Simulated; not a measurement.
# Simulated STM of Pt(221), part 2 of 3

What would an STM show on Pt(221) at several biases?

Plane-wave DFT, PBE-D3(BJ), built-in PAW (the session's first sound run).

So far, work function, upper face (eV): step 2 (relaxing the slab) 5.41.

## Step 3: Band densities for the images

This step: plane-wave DFT, PBE-D3(BJ), built-in PAW; Tersoff-Hamann images.

In the Tersoff-Hamann model the current follows the density of the states between the Fermi level and the bias, at the tip's place. That density is a faint tail, so the mesh is dense, empty bands are added and converged tightly, and narrow windows give the spectrum.

File input.yaml:

```yaml
crystal:
  lattice:
    - [2.77185858, 0.0, 0.0]
    - [0.0, 8.31557575, 0.0]
    - [0.0, 0.0, 25.4933333333]
  atoms:
    - { symbol: Pt, position: [0.5, 0.83333333, 0.3334205021] }
    - { symbol: Pt, position: [0.0, 0.11111111, 0.3590481172] }
    - { symbol: Pt, position: [0.5, 0.38888889, 0.3846757322] }
    - { symbol: Pt, position: [0.0, 0.66666667, 0.4103033473] }
    - { symbol: Pt, position: [0.5, 0.9441963325, 0.438346139] }
    - { symbol: Pt, position: [0.0, 0.2281634459, 0.4634835079] }
    - { symbol: Pt, position: [0.5, 0.5120950918, 0.4884675951] }
    - { symbol: Pt, position: [0.0, 0.7830437952, 0.5169746873] }
    - { symbol: Pt, position: [0.5, 0.0607580925, 0.539732175] }
    - { symbol: Pt, position: [0.0, 0.3461400517, 0.5630767381] }
    - { symbol: Pt, position: [0.5, 0.6329531241, 0.5975065592] }
    - { symbol: Pt, position: [0.0, 0.9027636046, 0.6219938204] }
    - { symbol: Pt, position: [0.5, 0.1687689488, 0.6431642255] }
    - { symbol: Pt, position: [0.0, 0.4398908068, 0.6635554125] }
kpoints:
  mp_grid: { grid: [22, 8, 1] }
hamiltonian:
  xc: pbe
  dispersion: d3bj
scf:
  occupations: { method: fermi_dirac, width: 0.05 }
  convergence: { dr2_threshold: 1.0e-09 }
  n_extra_bands: 28
efield:
  axis: 3
  dipole_correction: true
  ramp_position: 0.97
  ramp_width: 0.06
output:
  band_densities:
    - { e_range: [-0.2, 0] }
    - { e_range: [-0.7, 0] }
    - { e_range: [-1.5, 0] }
    - { e_range: [0, 0.2] }
    - { e_range: [0, 0.7] }
    - { e_range: [0, 1.5] }
    - { e_range: [-2.0, -1.8] }
    - { e_range: [-1.8, -1.6] }
    - { e_range: [-1.6, -1.4] }
    - { e_range: [-1.4, -1.2] }
    - { e_range: [-1.2, -1.0] }
    - { e_range: [-1.0, -0.8] }
    - { e_range: [-0.8, -0.6] }
    - { e_range: [-0.6, -0.4] }
    - { e_range: [-0.4, -0.2] }
    - { e_range: [0.2, 0.4] }
    - { e_range: [0.4, 0.6] }
    - { e_range: [0.6, 0.8] }
    - { e_range: [0.8, 1.0] }
    - { e_range: [1.0, 1.2] }
    - { e_range: [1.2, 1.4] }
    - { e_range: [1.4, 1.6] }
    - { e_range: [1.6, 1.8] }
    - { e_range: [1.8, 2.0] }
  band_residual_tolerance: 0.0001
  dos: { projected: true, e_range: [-5, 4] }
  write_potential: true
  write_density: true
  volumetric_format: npy
```

The run is started by

```
dft run input.yaml --threads 4 --pin off --max-ram 6144MiB --backend cpu --events-out ev --progress --plain --runs-dir out
```

Numbers of over 12 decimals in the logs are rounded to 6 here.

Output:

```text
[...]
Crystal: 14 atoms, lattice volume = 587.611 Å³
Basis set: ecut = 420 eV, 11547 PW (Γ)
Bands: 154, of which v1, the nominal top of the filled ones, is band 126 counted from 1 (125 counted from 0)
Symmetry: 2 space group operations
[...]
k-points: 60 of 176 (time reversal used)
[...]
SCF iter   1: F=—  HF=-175325.540808 eV  |F-HF|=—  |Δ(HF+E_count)|=         —  Δρ=7.84e-3  dr2=2.53e0  ethr=1.77e-3  p=-0.010 e·Å  D=-3.19e-3 V/Å  ΔV_dip=0.08 eV  dr2_dipole=3.27e-1  V_vac-E_F(+/−)=5.17/5.09 eV  ⟨swp⟩=8.1  Hψ=39208  notcnv=0  defer=590
[...]
SCF iter  15: F=-175325.492067 eV  HF=-175325.492067 eV  |F-HF|=8.73e-11  |Δ(HF+E_count)|=  2.04e-10  Δρ=1.37e-7  dr2=3.07e-10  ethr=1.00e-12  p=0.003 e·Å  D=1.02e-3 V/Å  ΔV_dip=-0.03 eV  dr2_dipole=2.53e-12  V_vac-E_F(+/−)=5.40/5.43 eV  ⟨swp⟩=19.2  Hψ=33880  notcnv=0
SCF 1 converged in 15 iterations: F = -175325.492067 eV  dr2 = 3.07e-10
[...]
SCF converged after 15 iterations
Free energy (F): -175325.492067 eV
[...]
Internal energy: -175325.287072 eV  (E = F + TS)
E sigma→0 (E₀):  -175325.389569 eV
Entropy (-TS):   -0.204995 eV (-14.643 meV/atom)
Fermi energy:    4.883764 eV
Dipole field:    D = 0.001023 V/Å  (p = 0.003323 e·Å, saw-weighted, corrected)
Work function:   Φ+ = 5.4035 eV   Φ− = 5.4296 eV
[...]
--- Band table (eV; the first three rows and the last of 60) ---
  k-point 0: bands = [... 122 lower, 4.2986, 4.4886, 4.5100, 4.5220, 4.6525, 4.7183, 4.8952, 4.9010, ... 24 higher]
  k-point 1: bands = [... 122 lower, 4.3636, 4.4764, 4.4995, 4.5795, 4.6387, 4.7362, 4.8724, 4.9305, ... 24 higher]
  k-point 2: bands = [... 122 lower, 4.4030, 4.4601, 4.5724, 4.6329, 4.6658, 4.7897, 4.8051, 4.9266, ... 24 higher]
  k-point 59: bands = [... 122 lower, 5.1616, 5.2207, 5.3250, 5.3537, 6.7102, 6.7291, 6.8542, 6.8572, ... 24 higher]
--- Band densities, each state counted as filled ---
  window                                       electrons  max residual (eV)  cut levels
  e_range: [-0.2, 0]                            4.670455             4.2e-6           0
  e_range: [-0.7, 0]                           16.909091             4.2e-6           0
  e_range: [-1.5, 0]                           34.625000             4.2e-6           0
  e_range: [0, 0.2]                             4.772727             1.1e-5           0
  e_range: [0, 0.7]                            10.238636             4.9e-5           0
  e_range: [0, 1.5]                            13.681818             4.9e-5           0
  e_range: [-2, -1.8]                           4.795455             2.3e-6           0
  e_range: [-1.8, -1.6]                         3.772727             2.2e-6           0
  e_range: [-1.6, -1.4]                         4.204545             2.1e-6           0
  e_range: [-1.4, -1.2]                         4.409091             2.1e-6           0
  e_range: [-1.2, -1]                           4.068182             2.1e-6           0
  e_range: [-1, -0.8]                           4.954545             2.1e-6           0
  e_range: [-0.8, -0.6]                         4.409091             2.0e-6           0
  e_range: [-0.6, -0.4]                         4.318182             1.9e-6           0
  e_range: [-0.4, -0.2]                         5.590909             2.2e-6           0
  e_range: [0.2, 0.4]                           3.568182             1.2e-5           0
  e_range: [0.4, 0.6]                           1.352273             3.4e-5           0
  e_range: [0.6, 0.8]                           1.011364             4.9e-5           0
  e_range: [0.8, 1]                             0.636364             1.8e-5           0
  e_range: [1, 1.2]                             0.920455             3.3e-5           0
  e_range: [1.2, 1.4]                           1.000000             3.0e-5           0
  e_range: [1.4, 1.6]                           0.988636             2.2e-5           0
  e_range: [1.6, 1.8]                           0.693182             2.8e-5           0
  e_range: [1.8, 2]                             0.931818             3.1e-5           0
```

Elapsed: 3.1 min, on 4 threads of Intel Xeon Platinum 8488C (Sapphire Rapids), shared host; peak memory 5.9 GiB; 12 min of CPU time.

Reading the cycles: dr2 is the Hartree energy of the density residual (eV), the measure of convergence; HF is the Harris–Foulkes estimate of the energy, which meets the free energy F at convergence.

This step gave:

* energy at zero smearing: -175325.3896 eV
* work function, upper face: 5.403 eV
* work function, lower face: 5.430 eV
* dipole along the normal: 0.003323 e·Å
* decay constant at -0.2 V: 1.267 Å⁻¹
* decay constant at -0.7 V: 1.299 Å⁻¹
* decay constant at -1.5 V: 1.339 Å⁻¹
* decay constant at +0.2 V: 1.228 Å⁻¹
* decay constant at +0.7 V: 1.212 Å⁻¹
* decay constant at +1.5 V: 1.144 Å⁻¹
* step between the vacuum levels: -0.02609 eV

Tip height over the top atom over a1 and a2. Constant current at the density 4.832e-05 e/Å^3, sample bias +0.2 V.

Values in Å, 12 rows by 16 columns, each cell a mean:
```
2.10 2.10 2.10 2.11 2.11 2.11 2.11 2.11 2.11 2.11 2.11 2.11 2.11 2.11 2.10 2.10
2.06 2.06 2.05 2.03 2.01 1.99 1.98 1.96 1.96 1.96 1.98 2.00 2.02 2.04 2.05 2.06
2.22 2.22 2.21 2.19 2.17 2.15 2.13 2.12 2.11 2.12 2.13 2.15 2.18 2.20 2.21 2.22
2.69 2.68 2.67 2.65 2.63 2.61 2.59 2.57 2.57 2.58 2.59 2.61 2.64 2.66 2.67 2.68
3.13 3.12 3.11 3.10 3.08 3.06 3.04 3.02 3.02 3.03 3.04 3.06 3.08 3.10 3.11 3.12
3.35 3.34 3.34 3.32 3.30 3.28 3.27 3.26 3.25 3.26 3.27 3.29 3.31 3.32 3.34 3.35
3.42 3.41 3.40 3.39 3.37 3.36 3.34 3.33 3.33 3.33 3.34 3.36 3.38 3.39 3.41 3.41
3.34 3.34 3.33 3.32 3.30 3.29 3.27 3.26 3.26 3.26 3.27 3.29 3.31 3.32 3.33 3.34
3.13 3.13 3.12 3.12 3.11 3.10 3.09 3.09 3.08 3.09 3.09 3.10 3.11 3.12 3.12 3.13
2.89 2.89 2.89 2.89 2.90 2.90 2.91 2.91 2.91 2.91 2.91 2.90 2.90 2.89 2.89 2.89
2.63 2.63 2.65 2.66 2.69 2.70 2.71 2.72 2.72 2.72 2.71 2.70 2.68 2.66 2.64 2.63
2.35 2.36 2.37 2.40 2.42 2.44 2.46 2.47 2.47 2.46 2.45 2.44 2.41 2.39 2.37 2.36
```
Columns: a1 from 0 to 0.95; rows upwards: a2 from 0 to 0.967.

Tip height over the top atom over a1 and a2. Constant current at the density 3.300e-06 e/Å^3, sample bias +0.7 V.

Ten even steps from '_' (3.94 Å) to '@' (4.78 Å), each cell a mean:
```
........................................
________________________________________
________________________________________
________________________________________
........................................
----------------------------------------
++++++++++======================++++++++
****************************************
%%######################################
%%%%%%%%%%%%%%%%%%%%%%%%%%%%%%%%%%%%%%%%
@@@@@@@@@@@@@@@@@@@@@@@@@@@@@@@@@@@@@@@@
@@@@@@@@@@@@@@@@@@@@@@@@@@@@@@@@@@@@@@@@
@@@@@@@@@@@@@@@@@@@@@@@@@@@@@@@@@@@@@@@@
@@@@@@@@@@@@@@@@@@@@@@@@@@@@@@@@@@@@@@@@
@@@@@@@@@@@@@@@@%%%%%%%%%%@@@@@@@@@@@@@@
%%%%%%%%%%%%%%%%%%%%%%%%%%%%%%%%%%%%%%%%
########################################
****************************************
++++++++++++++++++++++++++++++++++++++++
========================================
----------------------------------------
::::::::::::::::::::::::::::::::::::::::
```
Columns: a1 from 0 to 0.95; rows upwards: a2 from 0 to 0.967.

Tip height over the top atom over a1 and a2. Constant current at the density 7.911e-05 e/Å^3, sample bias -0.7 V.

Ten even steps from '_' (2.22 Å) to '@' (3.39 Å), each cell a mean:
```
........................................
..........______________________........
......______________________________....
......______________________________....
..........______________________........
::::::::::::..................::::::::::
==============--------------============
**********++++++++++++++++++++++********
########################################
%%%%%%%%%%%%%%%%%%%%%%%%%%%%%%%%%%%%%%%%
@@@@@@@@@@@@@@@@@@@@@@@@@@@@@@@@@@@@@@@@
@@@@@@@@@@@@@@@@@@@@@@@@@@@@@@@@@@@@@@@@
@@@@@@@@@@@@@@@@@@@@@@@@@@@@@@@@@@@@@@@@
@@@@@@@@@@@@@@@@@@%%%%%%@@@@@@@@@@@@@@@@
%%%%%%%%%%%%%%%%%%%%%%%%%%%%%%%%%%%%%%%%
########################################
****************************************
++++++++++++++++++++++++++++++++++++++++
================++++++++++==============
----------======================--------
::::::::--------------------------::::::
......::::::::::::::::::::::::::::::....
```
Columns: a1 from 0 to 0.95; rows upwards: a2 from 0 to 0.967.

Tip height over the top atom over a1 and a2. Constant current at the density 2.924e-06 e/Å^3, sample bias -1.5 V.

Values in Å, 12 rows by 16 columns, each cell a mean:
```
3.98 3.98 3.98 3.98 3.98 3.98 3.98 3.98 3.98 3.98 3.98 3.98 3.98 3.98 3.98 3.98
3.91 3.91 3.91 3.91 3.90 3.90 3.90 3.90 3.90 3.90 3.90 3.90 3.90 3.91 3.91 3.91
4.04 4.04 4.03 4.03 4.03 4.02 4.02 4.02 4.02 4.02 4.02 4.02 4.03 4.03 4.03 4.04
4.30 4.30 4.29 4.29 4.29 4.28 4.28 4.28 4.28 4.28 4.28 4.29 4.29 4.29 4.30 4.30
4.56 4.56 4.55 4.55 4.55 4.54 4.54 4.54 4.54 4.54 4.54 4.54 4.55 4.55 4.55 4.56
4.71 4.71 4.71 4.70 4.70 4.70 4.70 4.70 4.69 4.70 4.70 4.70 4.70 4.70 4.71 4.71
4.78 4.78 4.78 4.77 4.77 4.77 4.77 4.76 4.76 4.76 4.77 4.77 4.77 4.77 4.78 4.78
4.76 4.76 4.75 4.75 4.75 4.75 4.74 4.74 4.74 4.74 4.74 4.75 4.75 4.75 4.75 4.76
4.65 4.65 4.65 4.65 4.65 4.65 4.64 4.64 4.64 4.64 4.64 4.65 4.65 4.65 4.65 4.65
4.51 4.51 4.51 4.51 4.50 4.50 4.50 4.50 4.50 4.50 4.50 4.50 4.50 4.51 4.51 4.51
4.32 4.32 4.32 4.32 4.32 4.33 4.33 4.33 4.33 4.33 4.33 4.33 4.32 4.32 4.32 4.32
4.14 4.14 4.15 4.15 4.15 4.15 4.16 4.16 4.16 4.16 4.16 4.15 4.15 4.15 4.15 4.14
```
Columns: a1 from 0 to 0.95; rows upwards: a2 from 0 to 0.967.

Density over a1 and a2. Constant height 4.5 Å over the top atom, sample bias -0.7 V.

Ten even steps from '_' (0.35 × 1e-6 e/Å³) to '@' (3.70 × 1e-6 e/Å³), each cell a mean:
```
________________________________________
________________________________________
________________________________________
________________________________________
________________________________________
........................................
::::::::::::::::::::::::::::::::::::::::
----------------------------------------
++++++++++++++++++++++++++++++++++++++++
########################################
@@@@@@%%%%%%%%%%%%%%%%%%%%%%%%%%%%%%@@@@
@@@@@@@@@@@@@@@@@@@@@@@@@@@@@@@@@@@@@@@@
@@@@@@@@@@@@@@@@@@@@@@@@@@@@@@@@@@@@@@@@
@@@@%%%%%%%%%%%%%%%%%%%%%%%%%%%%%%%%%%@@
##################******################
++++++++++++++++++++++++++++++++++++++++
========================================
::::::::::::::::::::::::::::::::::::::::
::::::::::::::::::::::::::::::::::::::::
........................................
________________________________________
________________________________________
```
Columns: a1 from 0 to 0.95; rows upwards: a2 from 0 to 0.967.

Local density of states 4 A over the top atom against energy, zero at the Fermi level; values in e/(Å³ eV):

```tsv
energy (eV)	mean over the cell	over Pt (atom 14)
-1.90	3.0e-6	5.0e-6
-1.70	2.6e-6	4.1e-6
-1.50	3.6e-6	7.2e-6
-1.30	7.1e-6	1.5e-5
-1.10	6.5e-6	1.5e-5
-0.90	7.5e-6	1.6e-5
-0.70	6.1e-6	1.5e-5
-0.50	6.9e-6	1.7e-5
-0.30	8.4e-6	2.1e-5
-0.10	1.1e-5	2.8e-5
0.10	2.1e-5	5.2e-5
0.30	1.7e-5	3.9e-5
0.50	1.3e-5	2.5e-5
0.70	9.6e-6	1.9e-5
0.90	1.0e-5	1.8e-5
1.10	2.8e-5	6.4e-5
1.30	3.3e-5	7.6e-5
1.50	5.9e-5	1.3e-4
1.70	4.6e-5	9.7e-5
1.90	5.4e-5	1.1e-4
```

States from 0 to 0.2 eV. The planar mean of the window's density by height over the top atom:

```tsv
height over the top atom (Å)	planar mean of the window's density (e/Å³)
1.50	0.00156
1.75	9.0e-4
2.00	5.0e-4
2.25	2.8e-4
2.50	1.6e-4
2.75	8.8e-5
3.00	4.8e-5
3.25	2.7e-5
3.50	1.4e-5
3.75	7.9e-6
4.00	4.3e-6
4.25	2.3e-6
4.50	1.2e-6
4.75	6.6e-7
5.00	3.6e-7
5.25	1.9e-7
5.50	1.0e-7
5.75	5.6e-8
6.00	3.0e-8
6.25	1.6e-8
6.50	8.7e-9
6.75	4.7e-9
7.00	2.5e-9
```

Projected DOS per atom over height of the atomic layer and energy from the Fermi level. Layers: Pt Pt Pt Pt Pt Pt Pt Pt Pt Pt Pt Pt Pt Pt from below.

Values in states/eV, 22 rows by 14 columns, each cell a mean:
```
0.14 0.19 0.17 0.16 0.19 0.19 0.20 0.19 0.19 0.19 0.15 0.16 0.17 0.14
0.16 0.19 0.17 0.16 0.16 0.20 0.17 0.16 0.21 0.16 0.16 0.16 0.17 0.16
0.25 0.22 0.19 0.22 0.22 0.26 0.24 0.22 0.27 0.22 0.21 0.18 0.19 0.24
0.22 0.22 0.22 0.20 0.21 0.19 0.18 0.18 0.19 0.20 0.20 0.21 0.21 0.21
0.24 0.23 0.20 0.21 0.21 0.21 0.19 0.21 0.20 0.21 0.20 0.21 0.21 0.23
0.29 0.26 0.24 0.26 0.24 0.23 0.22 0.23 0.22 0.25 0.25 0.25 0.25 0.27
0.31 0.29 0.28 0.28 0.25 0.25 0.24 0.25 0.24 0.25 0.28 0.29 0.28 0.31
0.32 0.31 0.30 0.29 0.24 0.25 0.24 0.24 0.25 0.24 0.29 0.32 0.32 0.31
0.60 0.61 0.57 0.54 0.53 0.58 0.46 0.45 0.50 0.60 0.59 0.66 0.68 0.69
1.76 1.57 1.66 1.52 1.73 1.74 1.78 1.78 1.88 1.65 1.39 1.49 1.44 1.60
2.05 1.91 1.96 1.53 1.85 1.69 1.65 1.69 1.69 1.59 1.52 1.95 1.69 1.73
2.51 1.85 1.70 1.38 1.40 1.16 1.16 1.13 1.14 1.44 1.56 1.75 1.85 2.16
2.39 2.09 1.76 1.29 1.31 1.23 1.14 1.11 1.25 1.37 1.34 1.67 1.87 2.02
1.90 1.60 1.66 1.25 1.05 1.15 1.21 1.30 1.19 1.23 1.28 1.64 1.60 1.69
2.59 1.64 1.84 1.55 1.26 1.33 1.26 1.37 1.31 1.35 1.60 1.74 1.72 2.20
1.78 1.55 1.71 1.27 1.23 1.02 1.18 1.07 0.97 1.26 1.35 1.55 1.57 1.93
1.85 2.04 1.82 1.22 1.13 1.06 1.18 1.22 1.04 1.01 1.35 1.62 1.74 1.77
2.06 2.25 2.28 1.93 1.96 2.15 1.77 1.86 1.99 1.63 1.80 2.11 1.92 1.60
1.38 1.37 1.67 1.64 1.57 1.52 1.78 1.65 1.60 1.65 1.54 1.59 1.38 1.68
1.49 1.48 1.47 1.93 1.53 1.61 1.64 1.83 1.65 1.59 1.70 1.63 1.59 1.47
1.03 1.22 1.15 1.75 1.34 1.56 1.46 1.38 1.72 1.47 1.88 1.35 1.19 1.57
0.64 1.06 0.88 1.11 1.21 1.07 0.94 0.88 1.05 1.13 1.31 0.83 1.08 0.94
```
Columns: height of the atomic layer (Å) from 8.5 to 16.9 (not evenly spaced); rows upwards: energy from the Fermi level (eV) from -4.97 to 3.92.

Band density in the cb plane at fractional x = 0.000, with atoms of Pt within 0.2 Å of it.

Values in Å⁻³, 12 rows by 16 columns, each cell a mean:
```
0.00 0.00 0.00 0.00 0.00 0.00 0.00 0.00 0.00 0.08 0.10 0.01 0.00 0.00 0.00 0.00
0.00 0.00 0.00 0.00 0.00 0.00 0.02 0.06 0.01 0.08 0.10 0.01 0.00 0.00 0.00 0.00
0.00 0.00 0.00 0.00 0.03 0.01 0.05 0.12 0.04 0.02 0.02 0.00 0.00 0.00 0.00 0.00
0.00 0.00 0.00 0.01 0.09 0.05 0.02 0.05 0.01 0.00 0.00 0.00 0.00 0.00 0.00 0.00
0.00 0.00 0.00 0.01 0.08 0.04 0.00 0.00 0.00 0.00 0.00 0.01 0.00 0.00 0.00 0.00
0.00 0.00 0.00 0.00 0.01 0.01 0.00 0.00 0.00 0.00 0.03 0.05 0.01 0.00 0.00 0.00
0.00 0.00 0.00 0.00 0.00 0.00 0.00 0.01 0.04 0.01 0.07 0.08 0.02 0.00 0.00 0.00
0.00 0.00 0.00 0.00 0.00 0.01 0.01 0.02 0.11 0.04 0.04 0.06 0.01 0.00 0.00 0.00
0.00 0.00 0.00 0.00 0.00 0.08 0.09 0.02 0.07 0.03 0.00 0.01 0.00 0.00 0.00 0.00
0.00 0.00 0.02 0.06 0.01 0.08 0.11 0.01 0.01 0.00 0.00 0.00 0.00 0.00 0.00 0.00
0.00 0.00 0.03 0.09 0.02 0.02 0.02 0.00 0.00 0.00 0.00 0.00 0.00 0.00 0.00 0.00
0.00 0.00 0.01 0.06 0.01 0.00 0.00 0.00 0.00 0.01 0.01 0.00 0.00 0.00 0.00 0.00
```
Columns run along c (16.0 Å, from fractional 0.23 to 0.86 of the cell), rows up along b (8.3 Å). Atoms in or near the plane, at fractional coordinates: Pt at (0.36, 0.11), Pt at (0.41, 0.67), Pt at (0.46, 0.23), Pt at (0.52, 0.78), Pt at (0.56, 0.35), Pt at (0.62, 0.90), Pt at (0.66, 0.44).

[end of part 2 of 3]

[Logs are printed without paths, hosts, clocks, repeated set-up lines and the standing remarks that a program may print on its own settings, such as how far it seeks lower states.]

[Hosts, paths, dates, database ids (printed as entryN), source tags and the programs' standing remarks are cut or masked in the printed files.]
